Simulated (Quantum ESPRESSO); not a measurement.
# 2H-WSeTe, 1 layer: a series in biaxial strain, part 5 of 8

What law, if any, do the results for 2H-WSeTe, 1 layer follow against biaxial strain?

Quantum ESPRESSO 7.5; plane-wave DFT, PBE, GBRV ultrasoft pseudopotentials.

So far. Step 3 (Relaxing the ions, -4 %): The relaxation lowers the energy by 18 meV an atom. Step 6 (Band structure, -4 %): Along this path the valence top lies at K and the conduction bottom between K and Γ.

### Step 7. Ground state, -4 %

Level of this step: plane-wave DFT, PBE, PseudoDojo fully relativistic norm-conserving pseudopotentials (Quantum ESPRESSO 7.5).

File m0.soc.in:

```
&control
  prefix = 'm0.soc'
  outdir = './out'
  pseudo_dir = './pseudo'
  calculation = 'scf'
  tprnfor = .true.
/
&system
  ibrav = 0
  nat = 3
  ntyp = 3
  ecutwfc = 78
  ecutrho = 312
  occupations = 'smearing'
  smearing = 'fd'
  degauss = 0.002
  noncolin = .true.
  lspinorb = .true.
  nbnd = 52
/
&electrons
  conv_thr = 1e-07
  mixing_beta = 0.4
  electron_maxstep = 120
  mixing_mode = 'plain'
/
ATOMIC_SPECIES
  Te  127.6000  Te.dojo-fr-pbe-0.4-standard.upf
  W   183.8400  W.dojo-fr-pbe-0.4-standard.upf
  Se  78.9710  Se.dojo-fr-pbe-0.4-standard.upf
CELL_PARAMETERS angstrom
  3.30244993824000 0.00000000000000 0.00000000000000
  -1.65122496864000 2.86000554144000 0.00000000000000
  0.00000000000000 0.00000000000000 18.85754675600000
ATOMIC_POSITIONS crystal
  Te  0.333333333300 0.666666666700 0.403902498700
  W   0.000000000000 0.000000000000 0.507076185300
  Se  0.333333333300 0.666666666700 0.595870553100
K_POINTS automatic
  6 6 1 0 0 0
```

On the command line:

```console
$ OMP_NUM_THREADS=1 mpirun -n 4 pw.x -nk 2 -in m0.soc.in > m0.soc.out
```

The program printed:

```text
[banner, memory and clock lines left out]
Program PWSCF v.7.5 starts
[citation notice left out]

[...]
Message from routine setup:
[...]
bravais-lattice index     =            0
     lattice parameter (alat)  =       6.2407  a.u.
     unit-cell volume          =    1201.9459 (a.u.)^3
     number of atoms/cell      =            3
     number of atomic types    =            3
     number of electrons       =        46.00
     number of Kohn-Sham states=           52
     kinetic-energy cutoff     =      78.0000  Ry
     charge density cutoff     =     312.0000  Ry
     scf convergence threshold =      1.0E-07
     mixing beta               =       0.4000
     number of iterations used =            8  plain     mixing
     Exchange-correlation= PBE
                           (   1   4   3   4   0   0   0)
     Non magnetic calculation with spin-orbit

[...]
PseudoPot. # 1 for Te read from file:
     ./pseudo/Te.dojo-fr-pbe-0.4-standard.upf
     Pseudo is Norm-conserving + core correction, Zval = 16.0
     Generated using ONCVPSP code by D. R. Hamann
     Using radial grid of 1324 points, 10 beta functions with:
                l(1) =   0
                l(2) =   0
                l(3) =   1
                l(4) =   1
                l(5) =   1
                l(6) =   1
                l(7) =   2
                l(8) =   2
                l(9) =   2
               l(10) =   2

     PseudoPot. # 2 for W  read from file:
     ./pseudo/W.dojo-fr-pbe-0.4-standard.upf
     Pseudo is Norm-conserving + core correction, Zval = 14.0
     Generated using ONCVPSP code by D. R. Hamann
     Using radial grid of 1396 points, 14 beta functions with:
                l(1) =   0
                l(2) =   0
                l(3) =   1
                l(4) =   1
                l(5) =   1
                l(6) =   1
                l(7) =   2
                l(8) =   2
                l(9) =   2
               l(10) =   2
               l(11) =   3
               l(12) =   3
               l(13) =   3
               l(14) =   3

     PseudoPot. # 3 for Se read from file:
     ./pseudo/Se.dojo-fr-pbe-0.4-standard.upf
     Pseudo is Norm-conserving + core correction, Zval = 16.0
     Generated using ONCVPSP code by D. R. Hamann
     Using radial grid of 1214 points, 10 beta functions with:
                l(1) =   0
                l(2) =   0
                l(3) =   1
                l(4) =   1
                l(5) =   1
                l(6) =   1
                l(7) =   2
                l(8) =   2
                l(9) =   2
               l(10) =   2

     atomic species   valence    mass     pseudopotential
     Te               16.00   127.60000     Te( 1.00)
     W                14.00   183.84000     W ( 1.00)
     Se               16.00    78.97100     Se( 1.00)

      6 Sym. Ops. (no inversion) found

[...]
number of k points=     7  Fermi-Dirac smearing, width (Ry)=  0.0020
[...]
Dense  grid:   112107 G-vectors     FFT dimensions: (  36,  36, 216)

     Initial potential from superposition of free atoms

     starting charge      45.9992, renormalised to      46.0000

     negative rho (up, down):  3.645E-05 0.000E+00
     Starting wfcs are   56 randomized atomic wfcs

     per-process dynamical memory:   130.1 Mb

     Self-consistent Calculation

     iteration #  1     ecut=    78.00 Ry     beta= 0.40
     Davidson diagonalization with overlap
     ethr =  1.00E-02,  avg # of iterations =  2.3

     Threshold (ethr) on eigenvalues was too large:
     Diagonalizing with lowered threshold

     Davidson diagonalization with overlap
     ethr =  3.36E-04,  avg # of iterations =  3.6

     negative rho (up, down):  1.845E-05 0.000E+00

     total energy              =    -604.02177661 Ry
     estimated scf accuracy    <       0.19205370 Ry

     iteration #  2     ecut=    78.00 Ry     beta= 0.40
[...]
negative rho (up, down):  1.447E-05 0.000E+00

[...]
total energy              =    -604.01136547 Ry
     estimated scf accuracy    <       0.79187501 Ry

     iteration #  3     ecut=    78.00 Ry     beta= 0.40
[...]
negative rho (up, down):  8.663E-06 0.000E+00

[...]
total energy              =    -604.08992024 Ry
     estimated scf accuracy    <       0.01851201 Ry

     iteration #  4     ecut=    78.00 Ry     beta= 0.40
[...]
negative rho (up, down):  2.339E-06 0.000E+00

[...]
total energy              =    -604.09292734 Ry
     estimated scf accuracy    <       0.01564678 Ry

     iteration #  5     ecut=    78.00 Ry     beta= 0.40
[...]
negative rho (up, down):  6.506E-07 0.000E+00

[...]
total energy              =    -604.09441521 Ry
     estimated scf accuracy    <       0.00106733 Ry

     iteration #  6     ecut=    78.00 Ry     beta= 0.40
[...]
negative rho (up, down):  1.058E-07 0.000E+00

[...]
total energy              =    -604.09465673 Ry
     estimated scf accuracy    <       0.00062050 Ry

     iteration #  7     ecut=    78.00 Ry     beta= 0.40
[...]
total energy              =    -604.09471629 Ry
     estimated scf accuracy    <       0.00001661 Ry

     iteration #  8     ecut=    78.00 Ry     beta= 0.40
[...]
total energy              =    -604.09472102 Ry
     estimated scf accuracy    <       0.00001845 Ry

     iteration #  9     ecut=    78.00 Ry     beta= 0.40
[...]
total energy              =    -604.09472340 Ry
     estimated scf accuracy    <       0.00000012 Ry

     iteration # 10     ecut=    78.00 Ry     beta= 0.40
[...]
End of self-consistent calculation

          k = 0.0000 0.0000 0.0000 ( 14003 PWs)   bands (ev):

   -71.6203 -71.6203 -46.0320 -46.0320 -45.9994 -45.9994 -45.1457 -45.1457
   -45.1178 -45.1178 -45.1025 -45.1025 -43.0192 -43.0192 -35.5701 -35.5701
   -35.5223 -35.5223 -34.1210 -34.1210 -34.0789 -34.0789 -34.0647 -34.0647
   -33.3103 -33.3103 -33.1358 -33.1358 -12.3230 -12.3230 -10.9898 -10.9898
    -4.1728  -4.1728  -0.8102  -0.8102   0.0049   0.0049   0.1877   0.1877
     1.1638   1.1638   1.6647   1.6647   1.7035   1.7035   5.0207   5.0207
     5.2611   5.2611   5.6888   5.6888

          k = 0.0000 0.1925 0.0000 ( 13963 PWs)   bands (ev):

   -71.6179 -71.6179 -46.0317 -46.0317 -45.9993 -45.9992 -45.1454 -45.1447
   -45.1182 -45.1182 -45.1027 -45.1018 -43.0307 -43.0271 -35.5670 -35.5669
   -35.5251 -35.5217 -34.1207 -34.1125 -34.0816 -34.0811 -34.0644 -34.0611
   -33.3178 -33.3061 -33.1787 -33.1774 -11.9575 -11.9119 -10.6543 -10.6295
    -3.6592  -3.6191  -1.3020  -1.2411  -0.7480  -0.5148   0.2067   0.2454
     0.4803   0.9000   1.1640   1.2982   1.3952   1.5459   4.0880   4.0902
     4.6574   4.7611   4.9414   5.0622

[...]
the Fermi energy is     2.7107 ev

!    total energy              =    -604.09472349 Ry
     estimated scf accuracy    <       0.00000001 Ry
     smearing contrib. (-TS)   =      -0.00000000 Ry
     internal energy E=F+TS    =    -604.09472349 Ry

     The total energy is F=E-TS. E is the sum of the following terms:
     one-electron contribution =   -2568.48363052 Ry
     hartree contribution      =    1283.07909518 Ry
     xc contribution           =    -131.01338946 Ry
     ewald contribution        =     812.32320130 Ry

     convergence has been achieved in  10 iterations

     Forces acting on atoms (cartesian axes, Ry/au):

     atom    1 type  1   force =     0.00000000    0.00000000    0.00196313
     atom    2 type  2   force =     0.00000000    0.00000000   -0.00311608
     atom    3 type  3   force =     0.00000000    0.00000000    0.00115295

     Total force =     0.003859     Total SCF correction =     0.000654
     SCF correction compared to forces is large: reduce conv_thr to get better values

[...]
```

It took 62 s on 4 MPI ranks of Arm Neoverse V2, shared host; peak memory 0.94 GiB; 4.1 min of CPU time.

Read from the output:

| Item | Value |
| --- | --- |
| free energy | -8219.1274 eV |
| Fermi energy | 2.711 eV |
| valence top, on the run's zero | 2.178 eV |
| conduction bottom, on the run's zero | 3.282 eV |
| gap by band count | 1.105 eV |

### Step 8. Bands along a path, -4 %

File m0.soc.bands.in:

```
&control
  prefix = 'm0.soc.bands'
  outdir = './out'
  pseudo_dir = './pseudo'
  calculation = 'bands'
/
&system
  ibrav = 0
  nat = 3
  ntyp = 3
  ecutwfc = 78
  ecutrho = 312
  occupations = 'smearing'
  smearing = 'fd'
  degauss = 0.002
  noncolin = .true.
  lspinorb = .true.
  nbnd = 52
/
&electrons
  conv_thr = 1e-07
  mixing_beta = 0.4
  electron_maxstep = 120
  mixing_mode = 'plain'
/
ATOMIC_SPECIES
  Te  127.6000  Te.dojo-fr-pbe-0.4-standard.upf
  W   183.8400  W.dojo-fr-pbe-0.4-standard.upf
  Se  78.9710  Se.dojo-fr-pbe-0.4-standard.upf
CELL_PARAMETERS angstrom
  3.30244993824000 0.00000000000000 0.00000000000000
  -1.65122496864000 2.86000554144000 0.00000000000000
  0.00000000000000 0.00000000000000 18.85754675600000
ATOMIC_POSITIONS crystal
  Te  0.333333333300 0.666666666700 0.403902498700
  W   0.000000000000 0.000000000000 0.507076185300
  Se  0.333333333300 0.666666666700 0.595870553100
K_POINTS crystal_b
4
  0.0000000000 0.0000000000 0.0000000000 10
  0.5000000000 0.0000000000 0.0000000000 10
  0.3333333333 0.3333333333 0.0000000000 10
  0.0000000000 0.0000000000 0.0000000000 1
```

On the command line:

```console
$ cp -r out/m0.soc.save out/m0.soc.bands.save
$ cp out/m0.soc.xml out/m0.soc.bands.xml
$ OMP_NUM_THREADS=1 mpirun -n 4 pw.x -nk 4 -in m0.soc.bands.in > m0.soc.bands.out
```

The program printed:

```text
[banner, memory and clock lines left out]
Program PWSCF v.7.5 starts
[citation notice left out]

[...]
Message from routine setup:
[...]
bravais-lattice index     =            0
     lattice parameter (alat)  =       6.2407  a.u.
     unit-cell volume          =    1201.9459 (a.u.)^3
     number of atoms/cell      =            3
     number of atomic types    =            3
     number of electrons       =        46.00
     number of Kohn-Sham states=           52
     kinetic-energy cutoff     =      78.0000  Ry
     charge density cutoff     =     312.0000  Ry
     Exchange-correlation= PBE
                           (   1   4   3   4   0   0   0)
     Non magnetic calculation with spin-orbit

[...]
PseudoPot. # 1 for Te read from file:
     ./pseudo/Te.dojo-fr-pbe-0.4-standard.upf
     Pseudo is Norm-conserving + core correction, Zval = 16.0
     Generated using ONCVPSP code by D. R. Hamann
     Using radial grid of 1324 points, 10 beta functions with:
                l(1) =   0
                l(2) =   0
                l(3) =   1
                l(4) =   1
                l(5) =   1
                l(6) =   1
                l(7) =   2
                l(8) =   2
                l(9) =   2
               l(10) =   2

     PseudoPot. # 2 for W  read from file:
     ./pseudo/W.dojo-fr-pbe-0.4-standard.upf
     Pseudo is Norm-conserving + core correction, Zval = 14.0
     Generated using ONCVPSP code by D. R. Hamann
     Using radial grid of 1396 points, 14 beta functions with:
                l(1) =   0
                l(2) =   0
                l(3) =   1
                l(4) =   1
                l(5) =   1
                l(6) =   1
                l(7) =   2
                l(8) =   2
                l(9) =   2
               l(10) =   2
               l(11) =   3
               l(12) =   3
               l(13) =   3
               l(14) =   3

     PseudoPot. # 3 for Se read from file:
     ./pseudo/Se.dojo-fr-pbe-0.4-standard.upf
     Pseudo is Norm-conserving + core correction, Zval = 16.0
     Generated using ONCVPSP code by D. R. Hamann
     Using radial grid of 1214 points, 10 beta functions with:
                l(1) =   0
                l(2) =   0
                l(3) =   1
                l(4) =   1
                l(5) =   1
                l(6) =   1
                l(7) =   2
                l(8) =   2
                l(9) =   2
               l(10) =   2

     atomic species   valence    mass     pseudopotential
     Te               16.00   127.60000     Te( 1.00)
     W                14.00   183.84000     W ( 1.00)
     Se               16.00    78.97100     Se( 1.00)

      6 Sym. Ops. (no inversion) found

[...]
number of k points=    31  Fermi-Dirac smearing, width (Ry)=  0.0020
[...]
Dense  grid:   112107 G-vectors     FFT dimensions: (  36,  36, 216)

     The potential is recalculated from file :
     ./out/m0.soc.bands.save/charge-density

     Starting wfcs are   56 randomized atomic wfcs

     Band Structure Calculation
     Davidson diagonalization with overlap

     ethr =  2.17E-10,  avg # of iterations = 44.5

     End of band structure calculation

          k = 0.0000 0.0000 0.0000 ( 14003 PWs)   bands (ev):

   -71.6193 -71.6193 -46.0323 -46.0323 -45.9997 -45.9997 -45.1460 -45.1460
   -45.1181 -45.1181 -45.1028 -45.1028 -43.0182 -43.0182 -35.5710 -35.5710
   -35.5231 -35.5231 -34.1218 -34.1218 -34.0797 -34.0797 -34.0655 -34.0655
   -33.3095 -33.3095 -33.1349 -33.1349 -12.3231 -12.3231 -10.9902 -10.9902
    -4.1727  -4.1727  -0.8103  -0.8103   0.0054   0.0054   0.1881   0.1881
     1.1641   1.1641   1.6649   1.6649   1.7038   1.7038   5.0208   5.0208
     5.2612   5.2612   5.6885   5.6885

          k = 0.0500 0.0289 0.0000 ( 13969 PWs)   bands (ev):

   -71.6190 -71.6190 -46.0323 -46.0323 -45.9996 -45.9996 -45.1460 -45.1458
   -45.1181 -45.1181 -45.1029 -45.1026 -43.0198 -43.0185 -35.5707 -35.5707
   -35.5238 -35.5226 -34.1228 -34.1200 -34.0800 -34.0799 -34.0658 -34.0647
   -33.3113 -33.3076 -33.1393 -33.1393 -12.2930 -12.2794 -10.9621 -10.9558
    -4.1281  -4.1156  -0.8481  -0.8358  -0.0543  -0.0251   0.1579   0.1938
     1.0358   1.2214   1.5558   1.6351   1.6620   1.7226   4.9380   4.9516
     5.1935   5.2128   5.5086   5.5269

[...]
```

Elapsed: 2.6 min, on 4 MPI ranks; peak memory 1 GiB; 11 min of CPU time.

This step gave:

| Quantity | Value |
| --- | --- |
| conduction bottom, on the run's zero | 3.215 eV |
| gap by band count | 1.037 eV |

Band numbers count within the set of bands kept for display. Electronic bands along the path, in eV, zero at the highest filled level of the SCF mesh; v1 is the highest filled band, c1 the lowest empty one:

| point | v4 | v3 | v2 | v1 | c1 | c2 | c3 | c4 |
| --- | --- | --- | --- | --- | --- | --- | --- | --- |
| Γ | -0.51 | -0.51 | -0.47 | -0.47 | 2.84 | 2.84 | 3.08 | 3.08 |
| halfway | -1.15 | -1.08 | -0.83 | -0.74 | 1.35 | 1.49 | 2.38 | 2.42 |
| M | -1.19 | -1.19 | -0.33 | -0.33 | 2.02 | 2.02 | 2.42 | 2.42 |
| halfway | -2.35 | -2.28 | -0.58 | -0.22 | 1.86 | 2.05 | 2.46 | 2.64 |
| K | -2.50 | -2.42 | -0.39 | 0.00 | 1.55 | 1.69 | 2.04 | 2.16 |
| halfway | -1.71 | -1.39 | -0.64 | -0.41 | 1.10 | 1.21 | 2.19 | 2.29 |
| Γ | -0.51 | -0.51 | -0.47 | -0.47 | 2.84 | 2.84 | 3.08 | 3.08 |

Along this path the valence top lies at K and the conduction bottom between K and Γ.

[end of part 5 of 8]

[Logs are printed without paths, hosts, clocks, repeated set-up lines and the standing remarks that a program may print on its own settings, such as how far it seeks lower states.]

[Hosts, paths, dates, database ids (printed as entryN), source tags and the programs' standing remarks are cut or masked in the printed files.]

[Maps of the electrostatic potential energy from the unnamed code leave out the sawtooth potential of an applied field or a dipole correction, so their vacuum need not be flat; planar profiles and work functions include it.]
